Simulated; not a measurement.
## Zr2C(OH)2 MXene monolayer: dipole of the cell against applied field, fitted and tested on a withheld row

System: Zr2C(OH)2 MXene monolayer, 2 H, 2 O, 2 Zr and 1 C in the cell. Cell as run: a = 3.291, b = 3.291, c = 25.152 Å, angles 90.0, 90.0, 120.0°, 7 atoms. From the study “Zr2C(OH)2 MXene monolayer in a perpendicular field”.

Method: plane-wave DFT, PBE-D3(BJ), built-in PAW; response to a field along the normal, atoms held. There is no gap over 0.03 eV, with or without the field. The main runs have no spin polarisation; a magnetic state could lie lower and would change these results. The field series itself is without spin-orbit coupling.

Computed values, one withheld:

| applied field (V/Å) | dipole of the cell (e·Å) |
| --- | --- |
| -0.05 | -0.0354 |
| 0 | 0.0000 |
| 0.05 | 0.0354 |
| 0.1 | ? |
| 0.2 | 0.1420 |
| 0.3 | 0.2141 |

Q: What dipole of the cell should the row at applied field = 0.1 V/Å hold? Fit a suitable law to the other rows.

**Law.** In a weak field the induced dipole is proportional to the field, so the points should lie on a straight line whose intercept is the permanent dipole. In symbols, p = c0 + c1 F, with dipole of the cell in e·Å.

**Fit.** Least squares on 5 rows: the means are 0.1 for F and 0.07122 for the value; the sums about the means are Sxx = 0.085 and Sxy = 0.06056. So c1 = Sxy/Sxx = 0.712471 and c0 = 0.07122 − c1 × 0.1 = -2.7059e-5.

| applied field (V/Å) | computed | fit | computed − fit |
| --- | --- | --- | --- |
| -0.05 | -0.0354 | -0.03565 | 0.00025 |
| 0 | 0.0000 | -0.00003 | 0.00003 |
| 0.05 | 0.0354 | 0.03560 | -0.00020 |
| 0.2 | 0.1420 | 0.14247 | -0.00047 |
| 0.3 | 0.2141 | 0.21371 | 0.00039 |

The slope, 0.712 e Å²/V, is the response of the cell; times 14.40 eV Å it is a polarisability volume α of 10.3 Å³. Over the cell's area of 9.379 Å², 4πα/A = 13.7 Å, which in a slab model is d (1 − 1/ε).

**Prediction.** At applied field = 0.1 V/Å the law predicts 0.07122 e·Å. The computed value is 0.0708 e·Å, 0.00042 below the prediction (0.6 % of it). The row lies between fitted rows, so this is an interpolation. The miss is 1.4 times the rms residual of the fit, 0.00031.

Wall times in the study that this comes from, which may hold more runs than are used here (PBE-D3(BJ), Zr2H2CO2, 7 atoms, k-mesh 18×18×1, cutoff 420 eV), all on 4 threads of Arm Neoverse V1, shared host:

| run | runs | wall time |
| --- | --- | --- |
| SCF, bands and DOS | 2 | 37 to 50 s each |
| SCF and bands | 4 | 26 to 30 s each |

[Hosts, paths, dates, database ids (printed as entryN), source tags and the programs' standing remarks are cut or masked in the printed files.]

[Maps of the electrostatic potential energy from the program leave out the sawtooth potential of an applied field or a dipole correction, so their vacuum need not be flat; planar profiles and work functions include it.]
